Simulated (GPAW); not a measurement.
## Screening of a field by C/Ag(111)

Aim: the dipole that a field along the normal induces in C/Ag(111).

Calculated with GPAW 26.7.0; GPAW, PAW setups; slab in vacuum, relaxation, in the first sound run; inputs show where later runs differ.

### Step 1. The structure

The cell holds 5 atoms: 4 Ag and 1 C. Cell: a = 2.892 Å, b = 2.892 Å, c = 24.755 Å, α = 90.0°, β = 90.0°, γ = 60.0°. Vacuum lies along c.

Structure file:

```cif
data_structure
_symmetry_space_group_name_H-M 'P 1'
_symmetry_Int_Tables_number 1
_cell_length_a 2.8921
_cell_length_b 2.8921
_cell_length_c 24.7553
_cell_angle_alpha 90.000
_cell_angle_beta 90.000
_cell_angle_gamma 60.000
_cell_volume 179.31
loop_
_atom_site_label
_atom_site_type_symbol
_atom_site_fract_x
_atom_site_fract_y
_atom_site_fract_z
_atom_site_occupancy
Ag1 Ag 0.00000 0.00000 0.32316 1
Ag2 Ag 0.33333 0.33333 0.41855 1
Ag3 Ag 0.66667 0.66667 0.51394 1
Ag4 Ag 0.00000 0.00000 0.60933 1
C5 C 0.50000 0.00000 0.67684 1
```

### Step 2. Relaxation

Forces are removed first; all later runs use this geometry. The lowest 2 atoms are held at bulk positions and keep their forces.

The input, run.py:

```python
import json
import numpy as np
from ase import Atoms
from ase.constraints import FixAtoms
from ase.optimize import BFGS
from gpaw import GPAW, PW

slab = Atoms(
    ['Ag', 'Ag', 'Ag', 'Ag', 'C'],
    positions=[
        [0.00000, 0.00000, 8.00000],
        [1.44603, 0.83487, 10.36136],
        [2.89207, 1.66974, 12.72273],
        [0.00000, 0.00000, 15.08409],
        [1.44603, 0.00000, 16.75534]],
    cell=[[2.89207, 0.0, 0.0], [1.44603, 2.5046, 0.0], [0.0, 0.0, 24.75534]],
    pbc=[True, True, False])

slab.calc = GPAW(mode=PW(500), xc='PBE', kpts={'size': (12, 12, 1), 'gamma': True},
                 occupations={'name': 'fermi-dirac', 'width': 0.1}, nbands='160%',
                 convergence={'density': 1e-05}, maxiter=200,
                 poissonsolver={'dipolelayer': 'xy'},
                 symmetry={'tolerance': 1e-3, 'extra_ids': [1, 1, 0, 0, 0]}, txt='slab.txt')
result = {}
slab.set_constraint(FixAtoms([0, 1]))
path = []
opt = BFGS(slab, maxstep=0.2)
opt.attach(lambda: path.append((slab.get_potential_energy(), slab.positions.tolist(), slab.get_forces().tolist())))
result['relaxed'] = bool(opt.run(fmax=0.03, steps=40))
result['path'] = path
energy = slab.get_potential_energy()
fermi = slab.calc.get_fermi_level()
v = slab.calc.get_electrostatic_potential().mean((0, 1)) - fermi
n = slab.calc.get_pseudo_density().mean((0, 1))
L = slab.cell[2, 2]
z = np.arange(len(v)) * L / len(v)
low, high = slab.positions[:, 2].min(), slab.positions[:, 2].max()
below, above = np.interp([low - 5.8, high + 5.8], z, v)
slopes = [np.interp(x, z, np.gradient(v, z)) for x in (low - 5.8, high + 5.8)]
eps = np.array([[slab.calc.get_eigenvalues(k, s) for k in range(len(slab.calc.get_ibz_k_points()))]
                for s in range(slab.calc.get_number_of_spins())]) - fermi
top, bottom = eps[eps < 0].max(), eps[eps > 0].min()
dipole = slab.get_dipole_moment()[2]
print(f'energy {energy:.4f} eV, Fermi level {fermi:.4f} eV, dipole {dipole:.5f} e A')
print(f'potential 5.8 A off the faces, from the Fermi level: lower {below:.4f} eV, upper {above:.4f} eV')
print(f'slope of the potential there: lower {slopes[0]:.5f}, upper {slopes[1]:.5f} eV/A')
print(f'nearest levels on the mesh: {top:.4f} and {bottom:.4f} eV')
print('magnetic moment', round(slab.get_magnetic_moment(), 3))
result.update(energy=energy, fermi=fermi, dipole=dipole, below=below, above=above, slopes=slopes, edges=[top, bottom],
              z=z.tolist(), v=v.tolist(), n=n.tolist(), positions=slab.positions.tolist(),
              forces=slab.get_forces(apply_constraint=False).tolist(), moments=slab.get_magnetic_moments().tolist())
json.dump(result, open('result.json', 'w'))
```

Run with:

```sh
> OMP_NUM_THREADS=1 OPENBLAS_NUM_THREADS=1 python run.py
```

The program printed:

```text
Step          Energy          fmax
BFGS:    0      -14.698791        0.459394
BFGS:    1      -14.702234        0.399786
BFGS:    2      -14.711661        0.091375
BFGS:    3      -14.711892        0.082393
BFGS:    4      -14.713628        0.125863
BFGS:    5      -14.715332        0.148686
BFGS:    6      -14.718365        0.138628
BFGS:    7      -14.719816        0.165531
BFGS:    8      -14.720930        0.155144
BFGS:    9      -14.723654        0.175227
BFGS:   10      -14.728468        0.246261
BFGS:   11      -14.739587        0.316026
BFGS:   12      -14.742410        0.486065
BFGS:   13      -14.748890        0.413227
BFGS:   14      -14.760357        0.399913
BFGS:   15      -14.793079        0.535359
[...]
BFGS:   22      -14.912828        0.075104
BFGS:   23      -14.913099        0.071767
BFGS:   24      -14.913508        0.070146
BFGS:   25      -14.915565        0.106052
BFGS:   26      -14.918208        0.125302
BFGS:   27      -14.922324        0.105216
BFGS:   28      -14.923917        0.059459
BFGS:   29      -14.924481        0.023480
energy -14.8789 eV, Fermi level 0.2963 eV, dipole -0.09012 e A
potential 5.8 A off the faces, from the Fermi level: lower 4.4778 eV, upper 6.7240 eV
slope of the potential there: lower 0.00010, upper -0.00006 eV/A
nearest levels on the mesh: -0.0027 and 0.0111 eV
magnetic moment 0.0
```

It took 3.8 h on 1 thread of Arm Neoverse N1, shared host; peak memory 0.41 GiB.

Relaxation path (22 of 30):

```
step  energy less that of the first step (eV)  largest force (eV/Å)
   1                                   0.0000                0.4594
   2                                  -0.0034                0.3998
   4                                  -0.0129                0.0824
   5                                  -0.0148                0.1259
   7                                  -0.0200                0.1386
   8                                  -0.0217                0.1655
   9                                  -0.0228                0.1551
  11                                  -0.0305                0.2463
  12                                  -0.0411                0.3160
  13                                  -0.0419                0.4861
  15                                  -0.0599                0.3999
  16                                  -0.0894                0.5354
  18                                  -0.1832                0.3108
  19                                  -0.2050                0.2487
  20                                  -0.2103                0.1664
  22                                  -0.2130                0.0852
  23                                  -0.2135                0.0751
  24                                  -0.2138                0.0718
  26                                  -0.2162                0.1061
  27                                  -0.2189                0.1253
  29                                  -0.2250                0.0595
  30                                  -0.2257                0.0235
```

The atoms that moved most (Å):

```
atom     dx      dy      dz  length
  C5  0.000   0.544  -0.117   0.557
 Ag4  0.000  -0.284   0.151   0.322
 Ag3  0.000  -0.201   0.073   0.214
```

Final coordinates:

```xyz
5
Lattice="2.8921 0.0000 0.0000 1.4460 2.5046 0.0000 0.0000 0.0000 24.7553" Properties=species:S:1:pos:R:3
Ag    0.0000    0.0000    8.0000
Ag    1.4460    0.8349   10.3614
Ag    2.8921    1.4683   12.7959
Ag    0.0000   -0.2838   15.2355
C     1.4460    0.5441   16.6380
```

Numbers from this step:

* dipole along the normal: -0.09012 e·Å
* levels nearest the Fermi level on the mesh: -0.002659, 0.01110 eV from the Fermi level
* upper work function: 6.724 eV
* lower work function: 4.478 eV

The electrostatic potential energy of an electron (without an applied field's), less the Fermi level, planar mean oscillates, so the rows of the table below give means over windows of 2.42 Å about each position, cut where the curve ends. Its maxima inside the range that stand out by 2 % of the span (Å: eV): 9.2: 0.696, 11.6: 1.07, 14.0: 0.946, 16.1: -4.92, 24.3: 6.72. Its minima: 8.0: -20.7, 10.3: -20.9, 12.8: -20.7, 15.3: -21.6, 16.6: -11.4.

The electrostatic potential energy of an electron (without an applied field's), less the Fermi level, planar mean by z; means over each step:

```
z (Å)  electrostatic potential energy of an electron (without an applied field's), less the Fermi level, planar mean (eV)
 1.21                                                                                                                4.57
 3.63                                                                                                                4.48
 6.05                                                                                                                3.34
 8.47                                                                                                               -8.09
10.89                                                                                                               -7.96
13.31                                                                                                               -7.98
15.73                                                                                                               -11.5
18.15                                                                                                                5.23
20.57                                                                                                                6.72
22.99                                                                                                                6.72
```

The pseudo valence density, planar mean oscillates, so the rows of the table below give means over windows of 2.51 Å about each position, cut where the curve ends. Its maxima inside the range that stand out by 2 % of the span (Å: e/Å³): 7.9: 2.51, 10.4: 2.49, 12.8: 2.56, 15.3: 2.55. Its minima: 9.1: 0.199, 11.6: 0.173, 13.9: 0.184.

Pseudo valence density, planar mean against z; means over each step:

```
z (Å)  pseudo valence density, planar mean (e/Å³)
 3.76                                      1.3e-4
 6.27                                       0.119
 8.79                                        1.01
11.29                                       0.988
13.80                                       0.993
16.31                                       0.838
18.82                                      0.0116
21.33                                      4.6e-6
```

The relaxation lowered the energy of the cell by 0.226 eV (energies extrapolated to zero smearing; the optimiser's log prints free energies). The largest force left on a free atom is 0.023 eV/Å.

### Step 3. The slab's potential

With the geometry fixed, the planar mean of the potential gives the vacuum level on each side.

This step: GPAW, PAW setups; slab in vacuum (GPAW 26.7.0).

run.py: that of step 2 with these lines changed.

```diff
@@ -3,4 +3,2 @@
 from ase import Atoms
-from ase.constraints import FixAtoms
-from ase.optimize import BFGS
 from gpaw import GPAW, PW
@@ -12,5 +10,5 @@
         [1.44603, 0.83487, 10.36136],
-        [2.89207, 1.66974, 12.72273],
-        [0.00000, 0.00000, 15.08409],
-        [1.44603, 0.00000, 16.75534]],
+        [2.89207, 1.46832, 12.79588],
+        [0.00000, -0.28383, 15.23553],
+        [1.44603, 0.54406, 16.63800]],
     cell=[[2.89207, 0.0, 0.0], [1.44603, 2.5046, 0.0], [0.0, 0.0, 24.75534]],
@@ -22,10 +20,4 @@
                  poissonsolver={'dipolelayer': 'xy'},
-                 symmetry={'tolerance': 1e-3, 'extra_ids': [1, 1, 0, 0, 0]}, txt='slab.txt')
+                 symmetry={'tolerance': 1e-3}, txt='slab.txt')
 result = {}
-slab.set_constraint(FixAtoms([0, 1]))
-path = []
-opt = BFGS(slab, maxstep=0.2)
-opt.attach(lambda: path.append((slab.get_potential_energy(), slab.positions.tolist(), slab.get_forces().tolist())))
-result['relaxed'] = bool(opt.run(fmax=0.03, steps=40))
-result['path'] = path
 energy = slab.get_potential_energy()
```

The program printed:

```text
energy -14.8789 eV, Fermi level 0.2963 eV, dipole -0.09004 e A
potential 5.8 A off the faces, from the Fermi level: lower 4.4778 eV, upper 6.7240 eV
slope of the potential there: lower 0.00009, upper -0.00005 eV/A
nearest levels on the mesh: -0.0027 and 0.0111 eV
magnetic moment 0.0
```

It took 9.5 min on 1 thread; peak memory 0.4 GiB.

This step gave:

```yaml
dipole_along_the_normal: -0.09004 e·Å
levels_nearest_the_fermi_level_on_the_mesh: -0.002666, 0.01110 eV from the Fermi level
```

The electrostatic potential energy of an electron (without an applied field's), less the Fermi level, planar mean oscillates, so the rows of the table below give means over windows of 2.42 Å about each position, cut where the curve ends. Its maxima inside the range that stand out by 2 % of the span (Å: eV): 9.2: 0.696, 11.6: 1.07, 14.0: 0.946, 16.1: -4.92, 24.3: 6.72. Its minima: 8.0: -20.7, 10.3: -20.9, 12.8: -20.7, 15.3: -21.6, 16.6: -11.4.

Electrostatic potential energy of an electron (without an applied field's), less the Fermi level, planar mean against z; means over each step:

z (Å), electrostatic potential energy of an electron (without an applied field's), less the Fermi level, planar mean (eV) and a bar from the least value:
```
     1.21        4.6 ##########################
     3.63        4.5 ##########################
     6.05        3.3 ########################
     8.47       -8.1 ######
    10.89       -8.0 ######
    13.31       -8.0 ######
    15.73      -11.5 
    18.15        5.2 ############################
    20.57        6.7 ##############################
    22.99        6.7 ##############################
```

The pseudo valence density, planar mean oscillates, so the rows of the table below give means over windows of 2.51 Å about each position, cut where the curve ends. Its maxima inside the range that stand out by 2 % of the span (Å: e/Å³): 7.9: 2.51, 10.4: 2.49, 12.8: 2.56, 15.3: 2.55. Its minima: 9.1: 0.199, 11.6: 0.173, 13.9: 0.184.

Table of pseudo valence density, planar mean by z; means over each step:

(Unchanged from step 2.)

Force by atom:

```
atom  x (eV/Å)  y (eV/Å)  z (eV/Å)   size
 Ag1     0.000     0.002    -0.172  0.172
 Ag2     0.000    -0.063     0.171  0.182
 Ag3     0.000     0.023    -0.001  0.023
 Ag4     0.000     0.017    -0.006  0.018
  C5     0.000     0.021     0.007  0.022
```

The potential is flat to 8.6e-5 eV/Å where it is read, so the vacuum is wide enough.

### Step 4. Field on

A uniform field along the normal polarises the slab; the atoms stay fixed, so this is the electronic response alone.

run.py: that of step 3 with these lines changed.

```diff
@@ -4,2 +4,3 @@
 from gpaw import GPAW, PW
+from gpaw.external import ConstantElectricField
 
@@ -20,2 +21,3 @@
                  poissonsolver={'dipolelayer': 'xy'},
+                 external=ConstantElectricField(-0.2, [0, 0, 1]),
                  symmetry={'tolerance': 1e-3}, txt='slab.txt')
```

The program printed:

```text
energy -14.9061 eV, Fermi level 0.3382 eV, dipole -0.18003 e A
potential 5.8 A off the faces, from the Fermi level: lower 3.2753 eV, upper 7.7724 eV
slope of the potential there: lower 0.00007, upper -0.00000 eV/A
nearest levels on the mesh: -0.0025 and 0.0101 eV
magnetic moment 0.0
```

Wall time 15 min (1 thread); peak memory 0.62 GiB.

Numbers from this step:

| Property | Result |
| --- | --- |
| dipole along the normal | -0.1800 e·Å |
| levels nearest the Fermi level on the mesh | -0.002465, 0.01014 eV from the Fermi level |
| potential below the slab, the applied field's own ramp left out | 3.275 eV from the Fermi level |
| potential above the slab, the applied field's own ramp left out | 7.772 eV from the Fermi level |

The electrostatic potential energy of an electron (without an applied field's), less the Fermi level, planar mean oscillates, so the rows of the table below give means over windows of 1 Å about each position, cut where the curve ends. Its maxima inside the range that stand out by 2 % of the span (Å: eV): 9.2: 0.0576, 11.6: 0.913, 14.0: 1.28, 16.1: -4.16, 24.3: 7.77. Its minima: 8.0: -21.6, 10.3: -21.3, 12.8: -20.7, 15.3: -21.0, 16.6: -10.6.

Table of electrostatic potential energy of an electron (without an applied field's), less the Fermi level, planar mean by z; means over each step:

z (Å), electrostatic potential energy of an electron (without an applied field's), less the Fermi level, planar mean (eV) and a bar from the least value:
```
        0        4.1 ##########################
        1        3.3 #########################
        2        3.3 #########################
        3        3.3 #########################
        4        3.3 #########################
        5        3.3 #########################
        6        2.9 ########################
        7       -1.4 ###################
        8      -17.0 
        9       -2.3 ##################
       10      -13.1 #####
       11       -7.2 ############
       12       -4.1 ################
       13      -14.8 ###
       14       -0.2 ####################
       15      -14.9 ###
       16       -7.8 ###########
       17       -2.3 ##################
       18        7.2 #############################
       19        7.7 ##############################
       20        7.8 ##############################
       21        7.8 ##############################
       22        7.8 ##############################
       23        7.8 ##############################
       24        7.7 ##############################
```

Force by atom:

```
atom  x (eV/Å)  y (eV/Å)  z (eV/Å)   size
 Ag1     0.000     0.002    -0.169  0.169
 Ag2     0.000    -0.062     0.167  0.178
 Ag3     0.000     0.023    -0.002  0.023
 Ag4     0.000     0.017    -0.009  0.019
  C5     0.000     0.021     0.009  0.023
```

The dipole is now -0.180 e Å, against -0.090 in the run without a field.

(Part 1 of 2 ends here.)

[Logs are printed without paths, hosts, clocks, repeated set-up lines and the standing remarks that a program may print on its own settings, such as how far it seeks lower states.]

[Hosts, paths, dates, database ids (printed as entryN), source tags and the programs' standing remarks are cut or masked in the printed files.]
